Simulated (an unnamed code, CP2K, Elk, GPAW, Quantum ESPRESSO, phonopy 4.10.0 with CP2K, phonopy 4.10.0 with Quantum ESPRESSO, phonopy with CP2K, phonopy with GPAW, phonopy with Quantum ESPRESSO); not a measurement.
# SiCl3 (Pm-3m): modes at Γ in several programs

Aim: the zone-centre modes of SiCl3 (Pm-3m) from the forces on displaced atoms, in more than one program.

Program: Quantum ESPRESSO 7.5. Level of theory: DFT LDA, scalar-relativistic, plane waves, JTH PAW pseudopotentials (first level). Results are calculated unless marked as measured.

This is a report of a sequence of runs, with most program output left out.

The structure was built from a prototype and need not be the compound's stable phase.

### Step 1. The starting structure

The structure is cubic, space group Pm-3m (No. 221). The conventional cell has a = 4.784 Å, b = 4.784 Å, c = 4.784 Å, α = 90.00°, β = 90.00°, γ = 90.00°. Si has 6 Cl at 2.39 Å nearest. Nearest to Cl lie 2 Si at 2.39 Å. Farther neighbours and most contacts between anions are not listed.

Structure file:

```cif
data_structure
_symmetry_space_group_name_H-M 'P 1'
_symmetry_Int_Tables_number 1
_cell_length_a 4.7840
_cell_length_b 4.7840
_cell_length_c 4.7840
_cell_angle_alpha 90.000
_cell_angle_beta 90.000
_cell_angle_gamma 90.000
_cell_volume 109.49
loop_
_atom_site_label
_atom_site_type_symbol
_atom_site_fract_x
_atom_site_fract_y
_atom_site_fract_z
_atom_site_occupancy
Si1 Si 0.00000 0.00000 0.00000 1
Cl2 Cl 0.50000 0.00000 0.00000 1
Cl3 Cl 0.00000 0.00000 0.50000 1
Cl4 Cl 0.00000 0.50000 0.00000 1
```

### Step 2. A first look

A cheap run with smearing and empty bands tells whether the crystal has a gap, which sets the smearing width and the k meshes later on.

This step: DFT LDA, scalar-relativistic, plane waves, PAW; PAW set soft_1 (unnamed code).

The input, input.yaml:

```yaml
crystal:
  lattice:
    - [4.78398, 0.0, 0.0]
    - [0.0, 4.78398, 0.0]
    - [0.0, 0.0, 4.78398]
  atoms:
    - { symbol: Si, position: [0.0, 0.0, 0.0] }
    - { symbol: Cl, position: [0.5, 0.0, 0.0] }
    - { symbol: Cl, position: [0.0, 0.0, 0.5] }
    - { symbol: Cl, position: [0.0, 0.5, 0.0] }
kpoints:
  mp_grid: { grid: [4, 4, 4] }
hamiltonian:
  xc: lda
  pseudopotentials: { kind: paw, paw: { folder: soft_1 }, xc_functional: pbe }
scf:
  occupations: { method: gaussian, width: 0.1 }
output:
  forces: true
  stress: true
  eigenvalues: true
```

On the command line:

```sh
$ dft run input.yaml --threads 2 --pin off --max-ram 5120MiB --backend cpu --events-out ev --progress --plain --runs-dir out
```

Run time: 0.26 s. Hardware: 2 threads of AMD EPYC 9B45 (Zen 5), shared host; peak memory 0.34 GiB; 0.43 s of CPU time.

Worked out from the results:

* pressure: -4.237 GPa
* volume per atom: 27.37 Å³
* gap on the k-mesh: 0 eV

No gap opens on this mesh, so smearing is kept; the start stands at -4.2 GPa.

### Step 3. The level's own cell, Quantum ESPRESSO LDA

A level has its own equilibrium cell, which is sought here; levels that aren't relaxed below take the first one's cell. Plane waves with JTH PAW potentials: the basis doesn't move with the atoms and converges with the cutoff.

This step: DFT LDA, scalar-relativistic, plane waves, JTH PAW pseudopotentials (Quantum ESPRESSO 7.5).

The input, relax.py:

```python
import os
import numpy as np
from ase.io import read, write
from ase.calculators.espresso import Espresso, EspressoProfile
from ase.constraints import FixSymmetry
from ase.optimize import BFGS
from ase.filters import FrechetCellFilter

def calculator(label):
    return Espresso(profile=EspressoProfile(command='mpirun -n 2 pw.x -nk 2', pseudo_dir=os.path.abspath('pseudo')), directory=label,
                    pseudopotentials={'Si': 'Si.upf', 'Cl': 'Cl.upf'}, kpts=(10, 10, 10),
                    input_data=dict(ecutwfc=54.0, ecutrho=270.0, occupations='smearing', smearing='fd', degauss=0.00735, conv_thr=1e-10,
                                    mixing_beta=0.7, electron_maxstep=200, tprnfor=True, tstress=True))

atoms = read('POSCAR')
atoms.set_constraint(FixSymmetry(atoms, symprec=1e-3))
atoms.calc = calculator('relax')
opt = BFGS(FrechetCellFilter(atoms), trajectory='relax.traj')
if not opt.run(fmax=0.002, steps=80):
    raise RuntimeError('relaxation not converged')
print('cell', atoms.cell.cellpar().round(4), 'volume per atom', round(atoms.get_volume() / len(atoms), 4))
```

The input, POSCAR:

```
Si Cl
 1.0000000000000000
     4.7839799999999997    0.0000000000000000    0.0000000000000000
     0.0000000000000000    4.7839799999999997    0.0000000000000000
     0.0000000000000000    0.0000000000000000    4.7839799999999997
 Si  Cl 
   1   3
Direct
  0.0000000000000000  0.0000000000000000  0.0000000000000000
  0.5000000000000000  0.0000000000000000  0.0000000000000000
  0.0000000000000000  0.0000000000000000  0.5000000000000000
  0.0000000000000000  0.5000000000000000  0.0000000000000000
```

On the command line:

```sh
$ python relax.py
```

Hardware: 2 MPI ranks.

Step by step:

| step | energy less that of the first step (eV) | volume (Å³) |
| --- | --- | --- |
| 1 | 0.0000 | 109.49 |
| 2 | -0.0206 | 108.66 |
| 3 | -0.1461 | 97.70 |
| 4 | -0.1485 | 99.06 |
| 5 | -0.1486 | 98.93 |

| conventional cell, symmetrised | before | after | change |
| --- | --- | --- | --- |
| a (Å) | 4.784 | 4.625 | -3.3 % |
| b (Å) | 4.784 | 4.625 | -3.3 % |
| c (Å) | 4.784 | 4.625 | -3.3 % |
| volume (Å³/atom) | 27.37 | 24.73 | -9.6 % |

Final coordinates:

```cif
data_structure
_symmetry_space_group_name_H-M 'P 1'
_symmetry_Int_Tables_number 1
_cell_length_a 4.6249
_cell_length_b 4.6249
_cell_length_c 4.6249
_cell_angle_alpha 90.000
_cell_angle_beta 90.000
_cell_angle_gamma 90.000
_cell_volume 98.93
loop_
_atom_site_label
_atom_site_type_symbol
_atom_site_fract_x
_atom_site_fract_y
_atom_site_fract_z
_atom_site_occupancy
Si1 Si 0.00000 0.00000 0.00000 1
Cl2 Cl 0.50000 0.00000 0.00000 1
Cl3 Cl 0.00000 0.00000 0.50000 1
Cl4 Cl 0.00000 0.50000 0.00000 1
```

Worked out from the results:

* volume per atom: 24.73 Å³

The cutoff is raised for this step, since the stress converges more slowly than the forces and a low one would shrink the cell.

### Step 4. Displaced cells, Quantum ESPRESSO LDA (own cell)

At the zone centre all cells move alike, so single atoms of the unit cell are moved, by 0.03 Å along the few directions that symmetry leaves unlike.

The input, forces.py:

```python
import os
import numpy as np
from ase.io import read, write
from ase.calculators.espresso import Espresso, EspressoProfile
from glob import glob

def calculator(label):
    return Espresso(profile=EspressoProfile(command='mpirun -n 2 pw.x -nk 2', pseudo_dir=os.path.abspath('pseudo')), directory=label,
                    pseudopotentials={'Si': 'Si.upf', 'Cl': 'Cl.upf'}, kpts=(10, 10, 10),
                    input_data=dict(ecutwfc=40.0, ecutrho=200.0, occupations='smearing', smearing='fd', degauss=0.00735, conv_thr=1e-10,
                                    mixing_beta=0.7, electron_maxstep=200, tprnfor=True, tstress=False))

forces = []
for name in sorted(glob('POSCAR-*')):
    atoms = read(name, format='vasp')
    atoms.calc = calculator(name.replace('POSCAR', 'disp'))
    forces.append(atoms.get_forces())
    print(name, 'energy', round(atoms.get_potential_energy(), 6), 'eV  largest force', round(float(abs(forces[-1]).max()), 5), 'eV/A', flush=True)
np.save('forces.npy', np.array(forces))
```

The input, POSCAR:

```
Si Cl
 1.0000000000000000
     4.6249172999999981    0.0000000000000000    0.0000000000000000
     0.0000000000000000    4.6249172999999981    0.0000000000000000
     0.0000000000000000    0.0000000000000000    4.6249172999999981
 Si  Cl 
   1   3
Direct
  0.0000000000000000  0.0000000000000000  0.0000000000000000
  0.4999999999999999  0.0000000000000000  0.0000000000000000
  0.0000000000000000  0.0000000000000000  0.4999999999999999
  0.0000000000000000  0.4999999999999999  0.0000000000000000
```

The input, displace.py:

```python
import phonopy
from phonopy.interface.calculator import read_crystal_structure, write_supercells_with_displacements

cell, info = read_crystal_structure('POSCAR', interface_mode='vasp')
ph = phonopy.Phonopy(cell, supercell_matrix=[1, 1, 1], primitive_matrix='P')
ph.generate_displacements(distance=0.03)
write_supercells_with_displacements('vasp', ph.supercell, ph.supercells_with_displacements)
ph.save('phonopy_disp.yaml')
print(len(ph.supercells_with_displacements), 'displaced supercells of', len(ph.supercell), 'atoms')
```

On the command line:

```sh
$ python displace.py
$ python forces.py
```

The largest force components lie between 0.064 and 0.12 eV/Å. The forces are taken at 40 Ry, well under the cutoff of the relaxation, so they carry a larger basis error.

### Step 5. From forces to phonons, Quantum ESPRESSO LDA (own cell)

Forces over shifts give the constants, symmetry fills in the rest, and the drift of the forces is removed so that the acoustic modes vanish at Γ.

The input, phonons.py:

```python
import numpy as np
import phonopy

ph = phonopy.load('phonopy_disp.yaml', produce_fc=False, is_nac=False)
f = np.load('forces.npy')
ph.forces = f - f.mean(axis=1, keepdims=True)
ph.produce_force_constants()
ph.symmetrize_force_constants()
ph.run_qpoints([[0, 0, 0]])
print('THz', np.round(ph.qpoints.frequencies[0], 3))
ph.set_irreps([0, 0, 0], degeneracy_tolerance=0.05)
ph.show_irreps()
```

On the command line:

```sh
$ python phonons.py
```

Worked out from the results:

```yaml
highest_optical_zone_centre_mode_no_lo_to_term: 211.3 cm⁻¹
lowest_optical_zone_centre_mode: -220.5 cm⁻¹
```

No LO-TO term; unit eigenvectors of the mass-weighted matrix. The modes at Γ (shares of kinetic energy by element, %) (negative means imaginary):

| mode | frequency (cm⁻¹) | symmetry | Si % | Cl % |
| --- | --- | --- | --- | --- |
| 1 | -220.5 | T1u | 79 | 21 |
| 2 | -220.5 | T1u | 79 | 21 |
| 3 | -220.5 | T1u | 79 | 21 |
| 4 | 0.0 | T1u | 21 | 79 |
| 5 | 0.0 | T1u | 21 | 79 |
| 6 | 0.0 | T1u | 21 | 79 |
| 7 | 91.4 | T2u | 0 | 100 |
| 8 | 91.4 | T2u | 0 | 100 |
| 9 | 91.4 | T2u | 0 | 100 |
| 10 | 211.3 | T1u | 0 | 100 |
| 11 | 211.3 | T1u | 0 | 100 |
| 12 | 211.3 | T1u | 0 | 100 |

Displacements in mode 3 (-220.5 cm⁻¹), the largest set to 1:
```
Si1  1.00  0.00  0.00
Cl2 -0.32  0.00  0.00
Cl3 -0.23  0.00  0.00
Cl4 -0.23  0.00  0.00
```

Displacements in mode 11 (211.3 cm⁻¹), the largest set to 1:
```
Si1  0.09  0.00  0.00
Cl2  1.00  0.00  0.00
Cl3 -0.54  0.00  0.00
Cl4 -0.54  0.00  0.00
```

The lowest optical mode at Γ is imaginary, 220i cm⁻¹.

### Step 6. Forces on displaced atoms, CP2K LDA DZVP-MOLOPT-SR-GTH

Gaussian orbitals (DZVP-MOLOPT-SR-GTH) carry the states and a plane-wave grid the density; both limit the forces.

This step: DFT LDA, Gaussian and plane waves, DZVP-MOLOPT-SR-GTH basis, GTH pseudopotentials (CP2K 2026.2).

The input, forces.py:

```python
import os
import numpy as np
from ase.io import read, write
from ase.units import Rydberg
from ase.calculators.cp2k import CP2K
from glob import glob

INP = '''&FORCE_EVAL
 &DFT
  &XC
   &XC_FUNCTIONAL PADE
   &END
  &END
  &MGRID
   REL_CUTOFF 60
  &END
  &QS
   EPS_DEFAULT 1E-12
  &END
  &KPOINTS
   SCHEME MONKHORST-PACK 10 10 10
   GAMMA_CENTERED T
  &END
  &SCF
   EPS_SCF 2E-8
   SCF_GUESS ATOMIC
   ADDED_MOS 8
   &DIAGONALIZATION
   &END
   &MIXING
    METHOD BROYDEN_MIXING
    ALPHA 0.2
    NBUFFER 10
   &END
   &SMEAR
    METHOD FERMI_DIRAC
    ELECTRONIC_TEMPERATURE 1160
   &END
  &END
 &END
&END'''

def calculator(label):
    return CP2K(command='mpirun -n 2 cp2k.psmp -s', label=label, xc=None, basis_set='DZVP-MOLOPT-SR-GTH', basis_set_file='BASIS_MOLOPT',
                potential_file='GTH_POTENTIALS', pseudo_potential='GTH-PADE', cutoff=800 * Rydberg, max_scf=200,
                stress_tensor=False, print_level='MEDIUM', inp=INP)

forces = []
for name in sorted(glob('POSCAR-*')):
    atoms = read(name, format='vasp')
    atoms.calc = calculator(name.replace('POSCAR', 'disp'))
    forces.append(atoms.get_forces())
    print(name, 'energy', round(atoms.get_potential_energy(), 6), 'eV  largest force', round(float(abs(forces[-1]).max()), 5), 'eV/A', flush=True)
    atoms.calc.close()
np.save('forces.npy', np.array(forces))
```

POSCAR is that of step 4.

displace.py is that of step 4.

On the command line:

```sh
$ python displace.py
$ python forces.py
```

The job ended (2 MPI ranks).

Numbers from this step:

| Quantity | Value |
| --- | --- |
| net force left over, by displaced cell | 0, 0 eV/Å |

The largest force components lie between 0.056 and 0.15 eV/Å.

### Step 7. Force constants by phonopy, CP2K LDA DZVP-MOLOPT-SR-GTH

phonons.py is that of step 5.

On the command line:

```sh
$ python phonons.py
```

Numbers from this step:

| Item | Value |
| --- | --- |
| highest optical zone-centre mode (no LO-TO term) | 208.8 cm⁻¹ |
| lowest optical zone-centre mode | -245.6 cm⁻¹ |

No LO-TO term; unit eigenvectors of the mass-weighted matrix. Modes at Γ, with each element's share of the kinetic energy (negative means imaginary):

| mode | frequency (cm⁻¹) | symmetry | Si % | Cl % |
| --- | --- | --- | --- | --- |
| 1 | -245.6 | T1u | 78 | 22 |
| 2 | -245.6 | T1u | 78 | 22 |
| 3 | -245.6 | T1u | 78 | 22 |
| 4 | 0.0 | T1u | 21 | 79 |
| 5 | 0.0 | T1u | 21 | 79 |
| 6 | 0.0 | T1u | 21 | 79 |
| 7 | 86.6 | T2u | 0 | 100 |
| 8 | 86.6 | T2u | 0 | 100 |
| 9 | 86.6 | T2u | 0 | 100 |
| 10 | 208.8 | T1u | 1 | 99 |
| 11 | 208.8 | T1u | 1 | 99 |
| 12 | 208.8 | T1u | 1 | 99 |

Displacements in mode 3 (-245.6 cm⁻¹), the largest set to 1:
```
Si1  1.00  0.00  0.00
Cl2 -0.34  0.00  0.00
Cl3 -0.23  0.00  0.00
Cl4 -0.23  0.00  0.00
```

Displacements in mode 9 (86.6 cm⁻¹), the largest set to 1:
```
Si1  0.00  0.00  0.00
Cl2  0.00  0.29  1.00
Cl3 -0.12 -0.29  0.00
Cl4  0.12  0.00 -1.00
```

The highest optical mode goes from 211.3 cm⁻¹ in the first level to 208.8 cm⁻¹ in the same cell.

### Step 8. The two compared: Quantum ESPRESSO LDA JTH PAW 40 (own cell) and CP2K LDA DZVP-MOLOPT-SR-GTH 800

Both runs label their modes, so like is set beside like.

Numbers from this step:

| Quantity | Value |
| --- | --- |
| root-mean-square difference | 14.83 cm⁻¹ |
| largest difference | 25.13 cm⁻¹ |

Optical modes, paired by symmetry label. Frequencies side by side, by row:

| q (reciprocal lattice) | mode | Quantum ESPRESSO LDA JTH PAW 40 (own cell) (cm⁻¹) | CP2K LDA DZVP-MOLOPT-SR-GTH 800 (cm⁻¹) |
| --- | --- | --- | --- |
| 0 0 0 | 1 | -220.5 | -245.6 |
| 0 0 0 | 2 | -220.5 | -245.6 |
| 0 0 0 | 3 | -220.5 | -245.6 |
| 0 0 0 | 7 | 91.36 | 86.61 |
| 0 0 0 | 8 | 91.36 | 86.61 |
| 0 0 0 | 9 | 91.36 | 86.61 |
| 0 0 0 | 10 | 211.3 | 208.8 |
| 0 0 0 | 11 | 211.3 | 208.8 |
| 0 0 0 | 12 | 211.3 | 208.8 |

The largest difference on the solved modes is 25.1 cm⁻¹, 11 % of the first level's largest frequency in size, on a mode that goes from 220i to 246i cm⁻¹.

### Step 9. Forces on displaced atoms, Elk LDA

An all-electron basis needs no pseudopotential; its forces carry a basis error. Each shift is made both ways, which removes forces left at rest.

This step: DFT LDA, all-electron LAPW, scalar-relativistic valence (Elk 11.2.3 (patched)).

The input, forces.py:

```python
import os
import numpy as np
from ase.io import read, write
from ase.calculators.elk import ELK, ElkProfile
from glob import glob

def calculator(label):
    return ELK(profile=ElkProfile(command='elk', sppath=os.path.abspath('species') + '/'), directory=label, tasks=[0], xctype=3, ngridk=np.array((10, 10, 10)),
               rgkmax=7.5, gmaxvr=14.0, lmaxo=8, lmaxapw=10, stype=3, swidth=0.00367, epspot=1e-8, epsengy=1e-6, maxscl=200, mixtype=3, nempty=6)

forces = []
for name in sorted(glob('POSCAR-*')):
    atoms = read(name, format='vasp')
    atoms.calc = calculator(name.replace('POSCAR', 'disp'))
    forces.append(atoms.get_forces())
    print(name, 'energy', round(atoms.get_potential_energy(), 6), 'eV  largest force', round(float(abs(forces[-1]).max()), 5), 'eV/A', flush=True)
np.save('forces.npy', np.array(forces))
```

POSCAR is that of step 6.

displace.py, as its differences from that of step 6:

```diff
@@ -5,3 +5,3 @@
 ph = phonopy.Phonopy(cell, supercell_matrix=[1, 1, 1], primitive_matrix='P')
-ph.generate_displacements(distance=0.03)
+ph.generate_displacements(distance=0.03, is_plusminus=True)
 write_supercells_with_displacements('vasp', ph.supercell, ph.supercells_with_displacements)
```

On the command line:

```sh
$ python displace.py
$ OMP_NUM_THREADS=2 python forces.py
```

The job ended (2 threads).

The run was cut off at its time limit.

The time allotted to this level ran out, so this level gives no phonons.

(Continued in part 2 of 2.)

[Host names and launcher messages were left out of these logs when they were recorded.]

[Logs are printed without paths, hosts, clocks, repeated set-up lines and the standing remarks that a program may print on its own settings, such as how far it seeks lower states.]

[Hosts, paths, dates, database ids (printed as entryN), source tags and the programs' standing remarks are cut or masked in the printed files.]
